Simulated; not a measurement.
# One crystal, many levels of theory: GaS/GaS (GaSe type bilayer), part 2 of 2

What gap does each level of theory give for GaS/GaS (GaSe type bilayer), and in what time?

Density functionals, hybrids and G0W0, plane waves, PAW. Known limits of the many-body steps: finite bands, screening cutoff and k mesh; no spin-orbit coupling in G0W0; d shells not analysed; screening cutoff under 40 eV in some runs.

So far. Step 3 (PBE+SOC on the 6×6×1 mesh): Over mesh and listed points the gap is 2.226 eV, from k = (0.067, 0.067, 0.000) to k = (0.500, 0.000, 0.000). The least direct gap found is 2.344 eV, at k = Γ. On the 6×6×1 mesh alone the same run gives 2.237 eV, so that mesh misses an edge of PBE+SOC: 2.237 − 2.226 = +0.011 eV. PBE+SOC against PBE: 2.226 − 2.227 = −0.001 eV, with the same mesh, set of files (read in its fully relativistic form for the spin-orbit run) and cutoff, and both edges at the same k points.

### Step 5. G0W0@PBE, 6×6×1 mesh, 507 empty bands, screening to 55 eV, PAW set soft_1 files

G0W0 replaces the xc potential by a self-energy built once from the orbitals of the start. Levels are corrected in the window of bands that the input names, at points of the mesh.

This step: G0W0 on PBE, plane waves, PAW; PAW set soft_1.

File input.yaml:

```yaml
crystal:
  lattice:
    - [3.5909812061, 0.0, 0.0]
    - [-1.795490603, 3.109880949, 0.0]
    - [0.0, 0.0, 49.1]
  atoms:
    - { symbol: Ga, position: [0.3333333333, 0.6666666667, 0.4404064274] }
    - { symbol: Ga, position: [0.3333333333, 0.6666666667, 0.3905247651] }
    - { symbol: S, position: [0.6666666667, 0.3333333333, 0.4626274404] }
    - { symbol: S, position: [0.6666666667, 0.3333333333, 0.3682742222] }
    - { symbol: Ga, position: [0.0, 0.0, 0.6094752349] }
    - { symbol: Ga, position: [0.0, 0.0, 0.5595935726] }
    - { symbol: S, position: [0.6666666667, 0.3333333333, 0.6317257778] }
    - { symbol: S, position: [0.6666666667, 0.3333333333, 0.5373725596] }
  periodic: [true, true, false]
kpoints:
  mp_grid: { grid: [6, 6, 1] }
hamiltonian:
  xc: pbe
  pseudopotentials: { kind: paw, paw: { folder: soft_1 } }
scf:
  occupations: { method: fixed }
  convergence: { dr2_threshold: 1.0e-10 }
gw:
  n_empty_bands: 507
  ecut_chi: 55.0
  qp_bands: [v2, c2]
  qp_kpoints: band_edges
  screening: { model: contour_deformation }
```

Command:

```bash
dft run input.yaml --threads 4 --pin off --max-ram 17510MiB --backend cpu --events-out ev --progress --plain --runs-dir out
```

Numbers of over 12 decimals in the logs are rounded to 6 here.

The program printed:

```text
[...]
Crystal: 8 atoms, lattice volume = 548.325 Å³
Basis set: ecut = 420 eV, 10533 PW (Γ)
Bands: 46, of which v1, the nominal top of the filled ones, is band 38 counted from 1 (37 counted from 0)
Symmetry: 12 space group operations
[...]
k-points: 7 of 36
[...]
1    40     -2.6332   -10.5174    -3.6346   -15.1821  0.7743    -1.5845    -1.6032  root
[...]
6    37     -7.6261   -15.8814     1.7959   -13.4343  0.7626    -8.2851    -8.2773  root
     6    38     -7.6225   -18.1349     2.6462   -14.9204  0.7369    -8.1984    -8.1909  root
     6    39     -3.5347    -7.3592    -3.2510   -11.0448  0.7883    -3.0974    -3.1001  root
     6    40     -3.5347    -7.3592    -3.2510   -11.0448  0.7883    -3.0974    -3.1001  root
[key lines of the parts left out:]
SCF converged after 13 iterations
Free energy (F): -18745.546978 eV
Fermi energy:    -6.051063 eV
```

Elapsed: 12 min, on 4 threads of Arm Neoverse N1, shared host; peak memory 4.4 GiB; 45 min of CPU time.

Numbers from this step:

* bands summed: 545
* plane waves in the screening matrix: 503
* G0W0 gap over the corrected points: 3.253 eV
* k of the valence top: 0, 0.1667, 0
* k of the conduction bottom: 0, -0.5, 0
* starting gap on the mesh: 2.238 eV
* Z at the valence top: 0.7645
* Z at the conduction bottom: 0.7900
* least direct G0W0 gap over the corrected points: 3.723 eV

Over all 7 irreducible mesh points the G0W0 gap is 3.253 eV, from k = (0.000, 0.167, 0.000) to k = (0.000, -0.500, 0.000). The PBE gap of this run on the mesh is 2.238 eV. The two states that bound the G0W0 gap lie that far apart at the start, so the correction of the gap is 3.253 − 2.238 = +1.015 eV.

### Step 6. All levels together

Each gap is the least one over the points named; times are wall times on shared hosts, not benchmarks. A G0W0 time includes the run's own self-consistent start. Runs with listed points see these and the mesh alone, so an edge that moves elsewhere is missed. Rows marked * are further runs, not shown as steps, whose inputs differ from the G0W0 step on the same start in the columns given; solver thresholds can differ too. Symmetry makes (0.500, 0.000, 0.000) and (0.000, -0.500, 0.000) one point.

```
    level   mesh       files, cutoff  bands summed, screening                         points  gap (eV)            valence top       conduction bottom  least direct gap (eV)     time
      PBE  6×6×1  soft_1 PAW, 420 eV                        -                  mesh and path     2.227  (0.067, 0.067, 0.000)   (0.500, 0.000, 0.000)                  2.346     18 s
  PBE+SOC  6×6×1  soft_1 PAW, 420 eV                        -         mesh and listed points     2.226  (0.067, 0.067, 0.000)   (0.500, 0.000, 0.000)                  2.344     76 s
    HSE06  6×6×1  soft_1 PAW, 420 eV                        -         mesh and listed points     2.973  (0.067, 0.067, 0.000)   (0.500, 0.000, 0.000)                  3.347  6.1 min
G0W0@PBE*  6×6×1  soft_1 PAW, 420 eV               242, 30 eV  all 7 irreducible mesh points     3.155  (0.000, 0.167, 0.000)  (0.000, -0.500, 0.000)                  3.700  3.3 min
 G0W0@PBE  6×6×1  soft_1 PAW, 420 eV               545, 55 eV  all 7 irreducible mesh points     3.253  (0.000, 0.167, 0.000)  (0.000, -0.500, 0.000)                  3.723   12 min
```

### Step 7. What came out

```
PBE, over mesh and path                                         : 2.227 eV
PBE+SOC, over mesh and listed points                            : 2.226 eV
HSE06, over mesh and listed points                              : 2.973 eV
G0W0@PBE (545 bands, 6×6×1), over all 7 irreducible mesh points : 3.253 eV
known limits                                                    : finite bands, screening cutoff and k mesh; no spin-orbit coupling in G0W0; d shells not analysed; screening cutoff under 40 eV in some runs
```

In words: The rows run from 2.226 eV (PBE+SOC) to 3.253 eV (G0W0@PBE (545 bands, 6×6×1)). They differ in bands and screening cutoff of G0W0 and the points over which the gap was sought as well as in level, so only pairs that share these are like for like. PBE+SOC against PBE: 2.226 − 2.227 = −0.001 eV, with the same mesh, set of files (read in its fully relativistic form for the spin-orbit run) and cutoff, and both edges at the same k points. The spin-orbit run sees mesh and listed points alone, so its gap is an upper bound: the coupling can move an edge off these points, and the change over the zone, its sign included where it is small, is not known. HSE06 against PBE: 2.973 − 2.227 = +0.746 eV, with the same mesh, files and cutoff, and both edges at the same k points. G0W0@PBE (545 bands, 6×6×1) moves the gap of its own start on the mesh by 3.253 − 2.238 = +1.015 eV, between the same two levels. Over mesh and path, PBE puts the valence top at k = (0.067, 0.067, 0.000), where no G0W0 correction was computed. The G0W0 gap over the whole zone is therefore not known from this run; at its settings it can only be equal to or under the 3.253 eV found, and no correction is carried over from another point. For the start itself the gap is 2.227 eV over mesh and path and 2.238 eV on the mesh of the G0W0 run. What spin-orbit coupling does to the G0W0 levels was not computed, so no sum with the G0W0 gap is formed. For G0W0@PBE: from 242 bands and 30 eV to 545 bands and 55 eV the gap moves by 3.253 − 3.155 = +0.098 eV; bands and screening cutoff rise together, so their parts are not told apart. Two runs can't test a law of convergence, so the limit is not known. The G0W0 runs are scalar-relativistic. One-shot GW is known to converge slowly in bands for compounds with shallow d shells. The cell holds Ga; the filling of the d shell and its place against the gap were not analysed here. No pair of G0W0 runs that differ in the mesh alone is shown (6×6×1 is a supercell whose nearest images lie 22 Å apart), so the error from the mesh is not known here. G0W0 is shown with one set of atomic data (soft_1 PAW), so the error from the files is not known here. A screening cutoff under 40 eV is crude: G0W0@PBE with 242 bands at 30 eV.

[Paths, hosts, dates, memory and timing lines, banners, echoed tables and standing remarks are left out of the program output.]

[Logs are printed without paths, hosts, clocks, repeated set-up lines and the standing remarks that a program may print on its own settings, such as how far it seeks lower states.]

[Runs of the session that timed out or met a known fault of the program may be left out.]

[Cells called generated may have been cut or substituted from an entry of the Crystallography Open Database or the Materials Project.]

[Hosts, paths, dates, database ids (printed as entryN), source tags and the programs' standing remarks are cut or masked in the printed files.]
